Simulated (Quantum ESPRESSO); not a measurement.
# CaCo2As2: parallel and opposed starts

Does CaCo2As2 prefer parallel or opposed moments, or none?

Main program and level: Quantum ESPRESSO 7.5; PBEsol; plane waves with GBRV 1.5 PBEsol potentials, no spin-orbit coupling.

## 1. The structure

Symmetry: I4/mmm, No. 139, tetragonal system. Conventional cell: a = 4.009 Å, b = 4.009 Å, c = 10.094 Å, α = 90.00°, β = 90.00°, γ = 90.00°. Nearest to Ca lie 10 As at 3.15 to 3.67 Å and 8 Co at 3.22 Å. Co has 4 As at 2.31 Å and 4 Co at 2.83 Å and 4 Ca at 3.22 Å nearest. Nearest to As lie 4 Co at 2.31 Å and 5 As at 2.76 to 3.64 Å and 5 Ca at 3.15 to 3.67 Å. Farther neighbours are not listed.

The cell comes from Materials Project 2023-11-01, a database of computed structures, and need not be the stable phase.

## 2. Run 1, typed as ferro ++

The signs are those of the starting moments on the seeded atoms, the atoms that are given a moment.

Contents of pw.in:

```
&CONTROL
  calculation = 'scf'
  prefix = 'pwscf'
  outdir = './tmp'
  pseudo_dir = './pseudo'
  disk_io = 'nowf'
/
&SYSTEM
  ibrav = 0
  nat = 5
  ntyp = 3
  ecutwfc = 40
  ecutrho = 280
  nbnd = 39
  occupations = 'smearing'
  smearing = 'fd'
  degauss = 0.00734986
  nspin = 2
  starting_magnetization(1) = 0
  starting_magnetization(2) = 0.1176
  starting_magnetization(3) = 0
/
&ELECTRONS
  conv_thr = 1d-08
  electron_maxstep = 150
  mixing_beta = 0.3
/
ATOMIC_SPECIES
Ca     40.0780 ca_pbesol_v1.uspp.F.UPF
Co     58.9332 co_pbesol_v1.2.uspp.F.UPF
As     74.9216 as_pbesol_v1.uspp.F.UPF
CELL_PARAMETERS angstrom
  -2.0043614094    2.0043614094    5.0470084001
   2.0043614094   -2.0043614094    5.0470084001
   2.0043614094    2.0043614094   -5.0470084001
ATOMIC_POSITIONS crystal
Ca      0.0000000000    0.0000000000    0.0000000000
Co      0.7500000000    0.2500000000    0.5000000000
Co      0.2500000000    0.7500000000    0.5000000000
As      0.3634838400    0.3634838400    0.0000000000
As      0.6365161600    0.6365161600    0.0000000000
K_POINTS automatic
10 10 10 0 0 0
```

Command:

```bash
$ OMP_NUM_THREADS=1 mpirun -n 4 pw.x -nk 4 -in pw.in > pw.out
```

What it wrote:

```text
Program PWSCF v.7.5 starts

     Message from routine setup:
     using ibrav=0 with symmetry is DISCOURAGED, use correct ibrav instead

     K-points division:     npool     =       4
     Subspace diagonalization in iterative solution of the eigenvalue problem:

     G-vector sticks info
     --------------------
     sticks:   dense  smooth     PW     G-vecs:    dense   smooth      PW
     Sum        2279    1295    463                43251    18675    3975

     Using Slab Decomposition

     bravais-lattice index     =            0
     lattice parameter (alat)  =      10.9388  a.u.
     unit-cell volume          =     547.3217 (a.u.)^3
     number of atoms/cell      =            5
     number of atomic types    =            3
     number of electrons       =        54.00
     number of Kohn-Sham states=           39
     kinetic-energy cutoff     =      40.0000  Ry
     charge density cutoff     =     280.0000  Ry
     scf convergence threshold =      1.0E-08
     mixing beta               =       0.3000
     number of iterations used =            8  plain     mixing
     Exchange-correlation= SLA  PW   PSX  PSC
                           (   1   4  10   8   0   0   0)

     celldm(1)=  10.938760  celldm(2)=   0.000000  celldm(3)=   0.000000
     celldm(4)=   0.000000  celldm(5)=   0.000000  celldm(6)=   0.000000

     crystal axes: (cart. coord. in units of alat)
               a(1) = (  -0.346264   0.346264   0.871896 )
               a(2) = (   0.346264  -0.346264   0.871896 )
               a(3) = (   0.346264   0.346264  -0.871896 )

     reciprocal axes: (cart. coord. in units 2 pi/alat)
               b(1) = ( -0.000000  1.443987  0.573463 )
               b(2) = (  1.443987 -0.000000  0.573463 )
               b(3) = (  1.443987  1.443987  0.000000 )

     PseudoPot. # 1 for Ca read from file:
     ca_pbesol_v1.uspp.F.UPF
     Pseudo is Ultrasoft + core correction, Zval = 10.0
     Generated by new atomic code, or converted to UPF format
     Using radial grid of  845 points,  6 beta functions with:
                l(1) =   0
                l(2) =   0
                l(3) =   1
                l(4) =   1
                l(5) =   2
                l(6) =   2
     Q(r) pseudized with  8 coefficients,  rinner =    1.500   1.500   1.500
                                                       1.500   1.500

     PseudoPot. # 2 for Co read from file:
     co_pbesol_v1.2.uspp.F.UPF
     Pseudo is Ultrasoft + core correction, Zval = 17.0
     Generated by new atomic code, or converted to UPF format
     Using radial grid of  863 points,  6 beta functions with:
                l(1) =   0
                l(2) =   0
                l(3) =   1
                l(4) =   1
                l(5) =   2
                l(6) =   2
     Q(r) pseudized with  8 coefficients,  rinner =    1.200   1.200   1.200
                                                       1.200   1.200

     PseudoPot. # 3 for As read from file:
     as_pbesol_v1.uspp.F.UPF
     Pseudo is Ultrasoft + core correction, Zval =  5.0
     Generated by new atomic code, or converted to UPF format
     Using radial grid of  875 points,  6 beta functions with:
                l(1) =   0
                l(2) =   0
                l(3) =   1
                l(4) =   1
                l(5) =   2
                l(6) =   2
     Q(r) pseudized with  8 coefficients,  rinner =    1.300   1.300   1.300
                                                       1.300   1.300

     atomic species   valence    mass     pseudopotential
     Ca               10.00    40.07800     Ca( 1.00)
     Co               17.00    58.93320     Co( 1.00)
     As                5.00    74.92160     As( 1.00)

     Starting magnetic structure
     atomic species   magnetization
     Ca              0.000
     Co              0.118
     As              0.000

     16 Sym. Ops., with inversion, found

   Cartesian axes

     site n.     atom                  positions (alat units)
         1        Ca     tau(   1) = (   0.0000000   0.0000000   0.0000000  )
         2        Co     tau(   2) = (   0.0000000   0.3462636   0.4359481  )
         3        Co     tau(   3) = (   0.3462636   0.0000000   0.4359481  )
         4        As     tau(   4) = (   0.0000000   0.0000000   0.6338404  )
         5        As     tau(   5) = (   0.0000000   0.0000000   1.1099521  )

     number of k points=   102  Fermi-Dirac smearing, width (Ry)=  0.0073

     Number of k-points >= 100: set verbosity='high' to print them.

     Dense  grid:    43251 G-vectors     FFT dimensions: (  60,  60,  60)

     Smooth grid:    18675 G-vectors     FFT dimensions: (  45,  45,  45)

     Check: negative core charge=   -0.000014
     Generating pointlists ...
     new r_m :   0.2246 (alat units)  2.4569 (a.u.) for type    1
     new r_m :   0.1645 (alat units)  1.7996 (a.u.) for type    2
     new r_m :   0.1645 (alat units)  1.7996 (a.u.) for type    3

     Initial potential from superposition of free atoms

     starting charge      51.9943, renormalised to      54.0000
     Starting wfcs are   44 randomized atomic wfcs

     Self-consistent Calculation

     iteration #  1     ecut=    40.00 Ry     beta= 0.30
     Davidson diagonalization with overlap
     ethr =  1.00E-02,  avg # of iterations =  3.8

     total energy              =    -743.59637164 Ry
     estimated scf accuracy    <      21.18803963 Ry

     total magnetization       =     2.29 Bohr mag/cell
     absolute magnetization    =     2.79 Bohr mag/cell

     iteration #  2     ecut=    40.00 Ry     beta= 0.30
     Davidson diagonalization with overlap
     ethr =  1.00E-02,  avg # of iterations =  3.0

     total energy              =    -750.49205515 Ry
     estimated scf accuracy    <      27.76086505 Ry

     total magnetization       =     0.15 Bohr mag/cell
     absolute magnetization    =     0.22 Bohr mag/cell

     iteration #  3     ecut=    40.00 Ry     beta= 0.30
     Davidson diagonalization with overlap
     ethr =  1.00E-02,  avg # of iterations =  2.0

     total energy              =    -751.12083713 Ry
     estimated scf accuracy    <       3.51633920 Ry

     total magnetization       =     0.83 Bohr mag/cell
     absolute magnetization    =     0.99 Bohr mag/cell

     [... further iterations left out ...]

     iteration # 15     ecut=    40.00 Ry     beta= 0.30
     Davidson diagonalization with overlap
     ethr =  4.17E-09,  avg # of iterations =  3.6

     total energy              =    -751.58148077 Ry
     estimated scf accuracy    <       0.00000048 Ry

     total magnetization       =     1.31 Bohr mag/cell
     absolute magnetization    =     1.44 Bohr mag/cell

     iteration # 16     ecut=    40.00 Ry     beta= 0.30
     Davidson diagonalization with overlap
     ethr =  8.95E-10,  avg # of iterations =  2.8

     total energy              =    -751.58148093 Ry
     estimated scf accuracy    <       0.00000023 Ry

     total magnetization       =     1.31 Bohr mag/cell
     absolute magnetization    =     1.44 Bohr mag/cell

     iteration # 17     ecut=    40.00 Ry     beta= 0.30
     Davidson diagonalization with overlap
     ethr =  4.23E-10,  avg # of iterations =  1.1

     total energy              =    -751.58148092 Ry
     estimated scf accuracy    <       0.00000009 Ry

     total magnetization       =     1.31 Bohr mag/cell
     absolute magnetization    =     1.44 Bohr mag/cell

     iteration # 18     ecut=    40.00 Ry     beta= 0.30
     Davidson diagonalization with overlap
     ethr =  1.68E-10,  avg # of iterations =  2.1

     Magnetic moment per site  (integrated on atomic sphere of radius R)
     atom   1 (R=0.225)  charge=  8.5750  magn=  0.0077
     atom   2 (R=0.165)  charge= 15.2841  magn=  0.6459
     atom   3 (R=0.165)  charge= 15.2841  magn=  0.6459
     atom   4 (R=0.165)  charge=  2.3848  magn=  0.0016
     atom   5 (R=0.165)  charge=  2.3848  magn=  0.0016

     End of self-consistent calculation

     Number of k-points >= 100: set verbosity='high' to print the bands.

     the Fermi energy is    12.0497 ev

!    total energy              =    -751.58148093 Ry
     estimated scf accuracy    <          4.5E-09 Ry
     smearing contrib. (-TS)   =      -0.00746714 Ry
     internal energy E=F+TS    =    -751.57401380 Ry

     The total energy is F=E-TS. E is the sum of the following terms:
     one-electron contribution =    -528.12966186 Ry
     hartree contribution      =     288.42237391 Ry
     xc contribution           =    -139.44396152 Ry
     ewald contribution        =    -372.42276433 Ry

     total magnetization       =     1.31 Bohr mag/cell
     absolute magnetization    =     1.44 Bohr mag/cell

     convergence has been achieved in  18 iterations

=------------------------------------------------------------------------------=
   JOB DONE.
=------------------------------------------------------------------------------=
```

Elapsed: 87 s, on 4 MPI ranks of AMD EPYC 9R45, shared host; peak memory 0.84 GiB.

Spin moment in the atom's sphere by atom:

| atom | spin moment in the atom's sphere (μB) |
| --- | --- |
| Ca1 | 0.008 |
| Co2 | 0.646 |
| Co3 | 0.646 |
| As4 | 0.002 |
| As5 | 0.002 |

Numbers from this step:

| Property | Result |
| --- | --- |
| smearing term TS | 0.1016 eV |
| magnetization | 1.307 μB |
| absolute magnetization | 1.435 μB |
| final state | ferromagnetic |

Spin density in the ac plane of the conventional cell at fractional y = 0.000, with atoms of Ca and Co and As within 0.2 Å of it.

Ten even steps from '_' (0.0 e/Å³) to '@' (1.6 e/Å³), each cell a mean:
```
____________________________
____________________________
____________________________
____________________________
____________....____________
____________++@@--__________
____________--++..__________
____________________________
____________________________
____________________________
____________________________
____________________________
____________________________
____________________________
____________________________
____________________________
____________....____________
____________**@@--__________
____________--++..__________
____________________________
____________________________
____________________________
____________________________
____________________________
```
Columns run along a (4.0 Å), rows up along c (10.1 Å), edges of the conventional cell, whose origin can differ from the input's. Atoms in or near the plane, at fractional coordinates: Ca at (0.00, 0.00), Co at (0.50, 0.75), Co at (0.50, 0.25), As at (0.00, 0.36), As at (0.00, 0.64).

Valence density in the ac plane of the conventional cell at fractional y = 0.000, with atoms of Ca and Co and As within 0.2 Å of it. It is the smooth field of the valence electrons, not physical close to the nuclei.

Ten steps, logarithmic in the rise over the least value, from '_' (0 e/Å³) to '@' (37 e/Å³), each cell a mean:
```
++++--..______________::==++
----..________________..::--
____________________________
__________........__________
________..--++**++::..______
______..::**@@@@%%==....____
........::++%%@@##==........
..........::--==--::......__
==........................::
........____________........
......________________......
....______________________..
......__________________....
........______________......
::........__________........
--........................::
........::--++**++::........
........::**@@@@%%==::......
______..::++%%@@##==..______
________..::--==--..________
______________..____________
....______________________..
++==::..______________..--==
==++==..______________::++++
```
Columns run along a (4.0 Å), rows up along c (10.1 Å), edges of the conventional cell, whose origin can differ from the input's. Atoms in or near the plane, at fractional coordinates: Ca at (0.00, 0.00), Co at (0.50, 0.75), Co at (0.50, 0.25), As at (0.00, 0.36), As at (0.00, 0.64).

[end of part 1 of 2]

[Logs and program files are shortened in this print: banners, set-up blocks, solver, clock and traceback lines can be left out without a mark of their own.]

[Logs are printed without paths, hosts, clocks, repeated set-up lines and the standing remarks that a program may print on its own settings, such as how far it seeks lower states.]

[Hosts, paths, dates, database ids (printed as entryN), source tags and the programs' standing remarks are cut or masked in the printed files.]

[Where a cell is said to come from a database of computed structures, the database is the Materials Project.]
